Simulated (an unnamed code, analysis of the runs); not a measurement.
**Scatterers in a Cu chain started as a zigzag**

Which defect blocks the current most, and in which spin?

Method: DFT PBE, plane waves, PAW; relaxation of a chain's period, in the first sound run; inputs show where later runs differ, in the unnamed code.

Report form: the programs' logs are mostly left out.

In doubt: warnings of the run leave room for a lower electronic state (step 2), so energies may not be the lowest and differences between runs may mislead.

## 1. The starting structure

The cell holds 2 atoms: 2 Cu. Its edges and angles: a = 9.000 Å, b = 7.500 Å, c = 4.429 Å, α = 90.0°, β = 90.0°, γ = 90.0°. Vacuum lies along a and b. The structure's axis is c.

## 2. Relaxation of atoms and period

Band widths follow the bond lengths, so the chain is relaxed first. The atoms and the third cell vector are free; the box across stays fixed as vacuum. Moments are seeded so that a magnetic state can form if it lies lower. A Fermi-Dirac smearing is set since the result may be a metal. The pressure printed is a third of the stress's trace over the whole box, vacuum included; only the stress along the axis is relaxed.

The input, input.yaml:

```yaml
crystal:
  lattice:
    - [9.0, 0.0, 0.0]
    - [0.0, 7.5, 0.0]
    - [0.0, 0.0, 4.4288651258]
  atoms:
    - { symbol: Cu, position: [0.434586962, 0.5, 0.0], spin: 0.5 }
    - { symbol: Cu, position: [0.565413038, 0.5, 0.5], spin: 0.5 }
magnetization:
  spin_polarized: true
kpoints:
  mp_grid: { grid: [1, 1, 19] }
scf:
  occupations: { method: fermi_dirac, width: 0.05 }
hamiltonian:
  xc: pbe
relax:
  cell: { fix: [a, b, alpha, beta, gamma] }
  max_steps: 60
```

On the command line:

```console
$ dft run input.yaml --threads 4 --pin off --max-ram 8192MiB --backend cpu --events-out ev --progress --plain --runs-dir out
```

Elapsed: 52 s, on 4 threads of Intel Xeon Platinum 8259CL at 2.50GHz (Skylake/Cascade Lake), shared host; peak memory 0.67 GiB; 3 min of CPU time.

Relaxation path:

```csv
step,energy less that of the first step (eV),largest force component (eV/Å),pressure (GPa),volume (Å³)
1,0.0000,0.7786,-0.89,298.95
2,-0.1744,0.3074,-0.57,291.10
3,-0.2400,0.4216,0.08,276.50
4,-0.2673,0.1383,-0.11,274.82
5,-0.2925,0.0415,-0.16,265.13
6,-0.3024,0.0254,-0.10,256.65
7,-0.3070,0.0053,-0.06,249.29
8,-0.3127,0.0110,-0.09,238.69
9,-0.3326,0.0359,-0.23,224.12
10,-0.4407,0.1188,-0.55,209.60
11,-0.6315,0.0869,-0.92,195.06
12,-0.9001,0.0072,-0.98,180.22
13,-1.0825,0.4759,-0.78,165.28
14,-1.1149,0.2263,0.29,160.60
15,-1.1192,0.0107,0.01,161.37
16,-1.1192,0.0005,0.00,161.38
17*,-1.1142,0.0005,-0.01,161.38
```

Relaxation steps marked * repeat the geometry before them on a plane-wave basis chosen anew for their cell, so energy and pressure can jump there.

The run keeps the 8 symmetry operations that it works with, so distortions that break them were not tested.

```csv
cell as run,before,after,change
c (Å),4.429,2.391,-46.0 %
```

The atoms that moved most (Å, along periodic axes as changes of fractional coordinates times the final cell, across vacuum about the mean position):

```csv
atom,dx,dy,dz,length
Cu1,-0.441,0.000,0.000,0.441
Cu2,0.441,0.000,0.000,0.441
```

The relaxed structure:

```xyz
2
Lattice="9.0000 0.0000 0.0000 0.0000 7.5000 0.0000 0.0000 0.0000 2.3908" Properties=species:S:1:pos:R:3
Cu    3.4699    3.7500    0.0000
Cu    5.5301    3.7500    1.1954
```

Numbers from this step:

```yaml
energy_at_zero_smearing: -13247.5678 eV
cell_length_along_the_wire: 2.391 Å
```

The cell's length comes to 2.391 Å with no moment. That is -46 % against the start, more than a small adjustment.

The cell shrank by 46.0 % in its periodic edges. From the first step to the last the energy fell by 1.114 eV, across changes of basis, and the largest move was 0.44 Å (Cu1 and 1 other atom alike).

## 3. Bands of the perfect wire

This step: DFT PBE, plane waves, PAW; channels and complex bands of a perfect chain (unnamed code).

At the relaxed period the Bloch states of the perfect chain are found at each energy: those that move forward count the open channels, and those that decay describe how a disturbance dies away inside the wire itself. An energy step of 0.035 eV is under the 0.039 eV that the program asks for its thermal average at 300 K.

The input, input.yaml:

```yaml
crystal:
  lattice:
    - [9.0, 0.0, 0.0]
    - [0.0, 7.5, 0.0]
    - [0.0, 0.0, 2.3908068709]
  atoms:
    - { symbol: Cu, position: [0.385545403, 0.5, 0.0] }
    - { symbol: Cu, position: [0.614454597, 0.5, 0.5] }
kpoints:
  mp_grid: { grid: [1, 1, 34] }
scf:
  occupations: { method: fermi_dirac, width: 0.05 }
hamiltonian:
  xc: pbe
output:
  transmission:
    e_range: [-2, 2]
    de: 0.035
    kmesh: [1, 1]
    reduced_basis: true
    leads: [[0, 0]]
```

It took 30 s on 4 threads; peak memory 0.76 GiB.

This step gave:

| Item | Value |
| --- | --- |
| channels at the energy nearest the Fermi level, one spin | 2 |
| conductance of the lead as this run defines it | 2.000 G₀ |
| band gap | 0 eV |

Open channels of the lead, one spin against energy, zero at the Fermi level:

```csv
energy (eV),"open channels of the lead, one spin"
-2.000,4
-1.895,4
-1.790,5
-1.685,5
-1.615,5
-1.510,6
-1.405,6
-1.300,6
-1.195,6
-1.090,6
-0.985,5
-0.915,3
-0.810,2
-0.705,1
-0.600,1
-0.495,1
-0.390,2
-0.285,2
-0.215,2
-0.110,2
-0.005,2
0.100,2
0.205,2
0.310,2
0.415,2
0.485,2
0.590,2
0.695,2
0.800,2
0.905,2
1.010,2
1.115,2
1.185,2
1.290,2
1.395,2
1.500,2
1.605,2
1.710,3
1.815,3
1.885,3
```

The slowest values at each energy, most degenerate partners merged, listed up to 1.5 1/Å. Im kz of the slowest decaying states against energy, zero at the Fermi level:

```csv
energy (eV),decay 1 (Å⁻¹),decay 2 (Å⁻¹),decay 3 (Å⁻¹),decay 4 (Å⁻¹)
-2.0000,0.288,0.365,0.371,0.873
-1.7550,0.278,0.396,0.755,1.15
-1.5100,0.133,0.323,0.541,1.02
-1.2650,0.155,0.207,0.278,0.734
-0.9850,0.181,0.275,0.600,0.690
-0.7400,0.181,0.235,0.336,0.401
-0.4950,0.128,0.225,0.286,0.466
-0.2500,0.300,0.335,0.558,0.558
-0.0050,0.338,0.358,0.603,0.631
0.2400,0.357,0.363,0.636,0.694
0.4850,0.355,0.362,0.659,0.748
0.7650,0.329,0.354,0.677,0.803
1.0100,0.291,0.335,0.685,0.846
1.2550,0.236,0.305,0.687,0.885
1.5000,0.146,0.261,0.684,0.861
1.7450,0.196,0.675,0.827,0.953
```

By hand: the program gives 2.2957 × 10^14 S/m² over the cell's cross-section of 67.50 Å² = 6.750 × 10^-19 m², so one cell conducts 1.550 × 10^-4 S. Divided by G0 = 2e²/h = 7.748 × 10^-5 S this is 2.00 G0, a resistance of 6.45 kΩ.

At the computed energy nearest the Fermi level there are 2 channels a spin, and the thermal average gives 2.00 G₀.

## 4. Relaxing the junction

This step: DFT PBE, plane waves, PAW; relaxation of a junction in a chain, ends held (unnamed code).

System of this step: Cu chain started as a zigzag, H placed at the side, top site. The cell holds 15 atoms: 14 Cu and 1 H. Cell: a = 9.000 Å, b = 7.500 Å, c = 16.736 Å, α = 90.0°, β = 90.0°, γ = 90.0°. Regions: held atoms, 12 atoms (12 Cu); free atoms, 3 atoms (2 Cu and 1 H). Vacuum lies along a and b. The structure's axis is c.

3 atoms at the defect are free to relax, while 12 stay where the perfect chain has them, so that the ends still repeat as a lead.

The input, input.yaml:

```yaml
crystal:
  lattice:
    - [9.0, 0.0, 0.0]
    - [0.0, 7.5, 0.0]
    - [0.0, 0.0, 16.7356480964]
  atoms:
    - { symbol: Cu, position: [0.385545403, 0.5, 0.0] }
    - { symbol: Cu, position: [0.614454597, 0.5, 0.071428571] }
    - { symbol: Cu, position: [0.385545403, 0.5, 0.142857143] }
    - { symbol: Cu, position: [0.614454597, 0.5, 0.214285714] }
    - { symbol: Cu, position: [0.385545403, 0.5, 0.285714286] }
    - { symbol: Cu, position: [0.614454597, 0.5, 0.357142857] }
    - { symbol: Cu, position: [0.385545403, 0.5, 0.428571429] }
    - { symbol: Cu, position: [0.614454597, 0.5, 0.5] }
    - { symbol: Cu, position: [0.385545403, 0.5, 0.571428571] }
    - { symbol: Cu, position: [0.614454597, 0.5, 0.642857143] }
    - { symbol: Cu, position: [0.385545403, 0.5, 0.714285714] }
    - { symbol: Cu, position: [0.614454597, 0.5, 0.785714286] }
    - { symbol: Cu, position: [0.385545403, 0.5, 0.857142857] }
    - { symbol: Cu, position: [0.614454597, 0.5, 0.928571429] }
    - { symbol: H, position: [0.385545403, 0.710813333, 0.428571429] }
kpoints:
  mp_grid: { grid: [1, 1, 4] }
scf:
  occupations: { method: fermi_dirac, width: 0.05 }
hamiltonian:
  xc: pbe
relax:
  constraints: [{ sites: [0, 1, 2, 3, 4, 5, 8, 9, 10, 11, 12, 13] }]
  f_tol: 0.03
  max_steps: 40
```

The job ended after 2.6 min (4 threads; peak memory 2.1 GiB; 10 min of CPU time).

Step by step:

```csv
step,energy less that of the first step (eV),largest force component (eV/Å)
1,0.0000,0.9429
2,-0.1292,0.6290
3,-0.2609,0.5060
4,-0.3755,0.3934
5,-0.4929,0.3886
6,-0.5942,0.3494
7,-0.6819,0.3254
8,-0.7467,0.2990
9,-0.7842,0.2406
10,-0.8101,0.1694
11,-0.8370,0.1479
12,-0.8761,0.2293
13,-0.9421,0.3645
14,-1.0436,0.5156
15,-1.1741,0.6200
16,-1.3113,0.4764
17,-1.3734,0.1951
18,-1.3835,0.0400
19,-1.3846,0.0055
20,-1.3848,0.0040
```

The atoms that moved most (Å):

```csv
atom,dx,dy,dz,length
H15,-1.107,-1.584,1.198,2.274
Cu8,0.060,-0.011,0.001,0.061
Cu7,0.002,-0.001,0.008,0.009
```

The relaxed structure:

```cif
data_structure
_symmetry_space_group_name_H-M 'P 1'
_symmetry_Int_Tables_number 1
_cell_length_a 9.0000
_cell_length_b 7.5000
_cell_length_c 16.7356
_cell_angle_alpha 90.000
_cell_angle_beta 90.000
_cell_angle_gamma 90.000
_cell_volume 1129.66
loop_
_atom_site_label
_atom_site_type_symbol
_atom_site_fract_x
_atom_site_fract_y
_atom_site_fract_z
_atom_site_occupancy
Cu1 Cu 0.38555 0.50000 0.00000 1
Cu2 Cu 0.61445 0.50000 0.07143 1
Cu3 Cu 0.38555 0.50000 0.14286 1
Cu4 Cu 0.61445 0.50000 0.21429 1
Cu5 Cu 0.38555 0.50000 0.28571 1
Cu6 Cu 0.61445 0.50000 0.35714 1
Cu7 Cu 0.38582 0.49986 0.42905 1
Cu8 Cu 0.62111 0.49858 0.50006 1
Cu9 Cu 0.38555 0.50000 0.57143 1
Cu10 Cu 0.61445 0.50000 0.64286 1
Cu11 Cu 0.38555 0.50000 0.71429 1
Cu12 Cu 0.61445 0.50000 0.78571 1
Cu13 Cu 0.38555 0.50000 0.85714 1
Cu14 Cu 0.61445 0.50000 0.92857 1
H15 H 0.26252 0.49964 0.50014 1
```

Numbers from this step:

| Property | Result |
| --- | --- |
| energy at zero smearing | -92749.5101 eV |

The largest force component on a free atom ends at 0.004 eV/Å, under the limit of 0.03. H ends nearest to Cu at 1.63 Å and Cu at 1.63 Å.

## 5. Transmission between the leads

This step: DFT PBE, plane waves, PAW; transmission of a junction in a chain (unnamed code).

The cell is now read as a scatterer between two semi-infinite leads, named by two sites one period apart. The scattering states in its self-consistent potential are matched to the leads' states at each energy. One point across is taken, as for a wire in vacuum.

The input, input.yaml:

```yaml
crystal:
  lattice:
    - [9.0, 0.0, 0.0]
    - [0.0, 7.5, 0.0]
    - [0.0, 0.0, 16.7356480964]
  atoms:
    - { symbol: Cu, position: [0.385545403, 0.5, 1.0e-10] }
    - { symbol: Cu, position: [0.614454597, 0.5, 0.0714285711] }
    - { symbol: Cu, position: [0.385545403, 0.5, 0.1428571431] }
    - { symbol: Cu, position: [0.614454597, 0.5, 0.2142857141] }
    - { symbol: Cu, position: [0.385545403, 0.5, 0.2857142861] }
    - { symbol: Cu, position: [0.614454597, 0.5, 0.3571428571] }
    - { symbol: Cu, position: [0.3858222213, 0.4998556697, 0.4290549733] }
    - { symbol: Cu, position: [0.6211149002, 0.4985841333, 0.5000593066] }
    - { symbol: Cu, position: [0.385545403, 0.5, 0.5714285711] }
    - { symbol: Cu, position: [0.614454597, 0.5, 0.6428571431] }
    - { symbol: Cu, position: [0.385545403, 0.5, 0.7142857141] }
    - { symbol: Cu, position: [0.614454597, 0.5, 0.7857142861] }
    - { symbol: Cu, position: [0.385545403, 0.5, 0.8571428571] }
    - { symbol: Cu, position: [0.614454597, 0.5, 0.9285714286] }
    - { symbol: H, position: [0.2625150669, 0.4996401479, 0.5001427652] }
kpoints:
  mp_grid: { grid: [1, 1, 8] }
scf:
  occupations: { method: fermi_dirac, width: 0.05 }
hamiltonian:
  xc: pbe
output:
  transmission:
    e_range: [-2, 2]
    de: 0.035
    kmesh: [1, 1]
    reduced_basis: true
    leads: [[12, 0]]
  dos: { projected: true, e_range: [-4, 3] }
  write_potential: true
  write_density: true
  volumetric_format: npy
```

The job ended after 1.8 min (4 threads; peak memory 3.3 GiB).

This step gave:

```yaml
energy_at_zero_smearing: -92749.5288 eV
transmission_at_the_energy_nearest_the_fermi_level_one_spin: 1.405
step_of_the_lead_s_hamiltonian: 99.7 meV
conductance_of_the_junction: 1.404 G₀
```

Table of transmission, one spin by energy, zero at the Fermi level:

```csv
energy (eV),"transmission, one spin"
-2.00,3.23
-1.90,2.80
-1.79,3.50
-1.75,3.52
-1.69,3.12
-1.61,3.19
-1.58,2.93
-1.48,3.11
-1.44,3.34
-1.37,3.19
-1.23,2.21
-1.12,3.10
-1.02,2.98
-0.92,2.09
-0.81,1.48
-0.70,0.755
-0.60,0.985
-0.49,0.999
-0.39,0.998
-0.28,1.32
-0.18,1.40
-0.07,1.41
-0.01,1.41
0.07,1.40
0.17,1.39
0.28,1.38
0.38,1.36
0.48,1.35
0.59,1.34
0.69,1.33
0.80,1.32
0.91,1.30
1.01,1.27
1.11,1.24
1.22,1.19
1.36,1.12
1.47,1.06
1.57,1.01
1.68,1.29
1.78,2.18
1.89,2.70
1.99,2.99
```

Open channels of the lead, one spin against energy, zero at the Fermi level:

```csv
energy (eV),"open channels of the lead, one spin"
-2.00,4
-1.90,4
-1.79,5
-1.69,5
-1.58,4
-1.48,6
-1.37,6
-1.23,6
-1.12,6
-1.02,6
-0.92,3
-0.81,2
-0.70,2
-0.60,1
-0.49,1
-0.39,1
-0.28,2
-0.18,2
-0.07,2
-0.01,2
0.07,2
0.17,2
0.28,2
0.38,2
0.48,2
0.59,2
0.69,2
0.80,2
0.91,2
1.01,2
1.11,2
1.22,2
1.36,2
1.47,2
1.57,2
1.68,3
1.78,3
1.89,3
1.99,3
```

Projected DOS an atom over height of the atomic layer and energy from the Fermi level. Layers: Cu Cu Cu Cu Cu Cu Cu Cu Cu Cu Cu Cu Cu Cu (hydrogen named only where alone); broadened by a Gaussian of 0.15 eV, since few k-points sample the long cell.

Ten even steps from '_' (0.08 states/eV) to '@' (8.74 states/eV), each cell a mean:
```
____________________________
____________________________
____________________________
____________________________
____________________________
____________________________
____________________________
____________________________
______________..____________
====--::::....::....::::--==
@@@@@@##**==--++--==**##@@@@
####%%@@@@%%++==++%%@@@@%%##
======++**####..####**++====
------==--==++..++==--==----
========--====..====--======
------======++..========----
........::::--__--::::......
........::....__....::......
::::::::::::..__..::::::::::
............::__::..........
____________..__..__________
____________________________
```
Columns: height of the atomic layer (Å) from 1.7e-9 to 15.5; rows upwards: energy from the Fermi level (eV) from -3.98 to 1.47.

By hand: the program gives 1.6118 × 10^14 S/m² over the cell's cross-section of 67.50 Å² = 6.750 × 10^-19 m², so one cell conducts 1.088 × 10^-4 S. Divided by G0 = 2e²/h = 7.748 × 10^-5 S this is 1.40 G0, a resistance of 9.19 kΩ.

The conductance is 1.40 G₀, with 2 channels a spin open in the lead. The lead's Hamiltonian steps by 99.7 meV, which the program calls too much for a lead.

## 6. Conductance and thermopower from T(E)

This step: Landauer integrals over the computed T(E), interpolated linearly between its energies (analysis of the runs above).

Conductance and thermopower are moments of T(E) over the thermal window; sliding the window along E stands for a gate that leaves T(E) rigid.

Numbers from this step:

```
conductance at 300 K, interpolated from T(E) : 1.404 G₀
thermopower at 300 K                         : 0.3660 μV/K
Lorenz number over L0                        : 0.9975
```

T(E) held rigid; rough near sharp steps of T(E). Conductance at 300 K against shift of the leads' level:

```csv
shift of the leads' level (eV),conductance at 300 K (G₀)
-1.65,2.97
-1.55,2.85
-1.45,3.10
-1.40,3.16
-1.30,2.95
-1.20,2.49
-1.10,3.01
-1.05,2.96
-0.95,2.38
-0.85,1.69
-0.75,1.10
-0.65,0.931
-0.60,0.972
-0.50,0.999
-0.40,1.04
-0.30,1.26
-0.20,1.38
-0.15,1.40
-0.05,1.41
0.05,1.40
0.15,1.39
0.20,1.38
0.30,1.37
0.40,1.36
0.50,1.35
0.60,1.34
0.65,1.34
0.75,1.32
0.85,1.31
0.95,1.28
1.05,1.26
1.10,1.24
1.20,1.20
1.30,1.15
1.40,1.10
1.45,1.07
1.55,1.03
1.65,1.22
```

T(E) held rigid; rough near sharp steps of T(E). Table of thermopower at 300 K by shift of the leads' level:

```csv
shift of the leads' level (eV),thermopower at 300 K (μV/K)
-1.65,5.53
-1.55,2.49
-1.45,-6.52
-1.40,-0.134
-1.30,13.0
-1.20,-7.88
-1.10,-2.59
-1.05,6.20
-0.95,22.7
-0.85,26.1
-0.75,33.2
-0.65,-4.38
-0.60,-4.09
-0.50,-1.29
-0.40,-9.59
-0.30,-11.2
-0.20,-3.07
-0.15,-1.33
-0.05,0.0984
0.05,0.503
0.15,0.583
0.20,0.578
0.30,0.545
0.40,0.525
0.50,0.543
0.60,0.614
0.65,0.671
0.75,0.834
0.85,1.07
0.95,1.39
1.05,1.81
1.10,2.06
1.20,2.66
1.30,3.34
1.40,3.88
1.45,3.80
1.55,-0.915
1.65,-32.6
```

The two levels move by half the bias each and T(E) is held rigid. Table of current from the zero-bias T(E) by bias:

```csv
bias (V),current from the zero-bias T(E) (μA)
0.000,0
0.100,10.9
0.200,21.7
0.300,32.6
0.400,43.3
0.500,54.0
0.600,64.3
0.700,74.3
0.800,83.8
0.900,93.1
1.000,102
1.100,111
1.200,120
1.300,129
1.400,138
1.500,147
1.600,157
1.700,168
1.800,180
1.900,194
2.000,209
```

By hand, Mott's formula: S = −(π²k²T/3e) d ln T/dE, and π²k²T/3e = 7.33 μV/K × eV at 300 K. The computed T is 1.41 at -0.075 eV and 1.40 at +0.065 eV, so d ln T/dE ≈ -0.0534 per eV and S ≈ 0.392 μV/K, against 0.366 from the integrals.

The thermopower is 0.366 μV/K. The Lorenz ratio is 1.00, where the Wiedemann-Franz law gives 1. Moving the level by up to 0.1 eV either way gives -0.40 to 0.56 μV/K.

## 7. Results

```json
{"conductance of the perfect wire": "2.00 G₀", "conductance, H placed at the side, top site": "1.40 G₀", "thermopower, H placed at the side, top site": "0.366 μV/K"}
```

In words: Summed over the computed window, 62 % of the lead's open channels pass the defect; the conductance at 300 K is 1.40 G₀. With H placed at the side, top site, 70 % of the conductance of that run's own lead (2.00 G₀) is left. Transport is coherent and elastic here: the atoms are frozen, so scattering by vibrations plays no part. Adsorbates are named by the site where they were placed; the distances after each relaxation show where they ended. In 1 run the program finds the step of the lead's Hamiltonian too large, so longer leads may change the transmission. The adsorbed H moved by 2.3 Å in the relaxation, so the site named is where it was put. A cell with an odd number of electrons ran without spin; a level of the scatterer near the Fermi level could split if spin were allowed.

[Logs are printed without paths, hosts, clocks, repeated set-up lines and the standing remarks that a program may print on its own settings, such as how far it seeks lower states.]

[Hosts, paths, dates, database ids (printed as entryN), source tags and the programs' standing remarks are cut or masked in the printed files.]
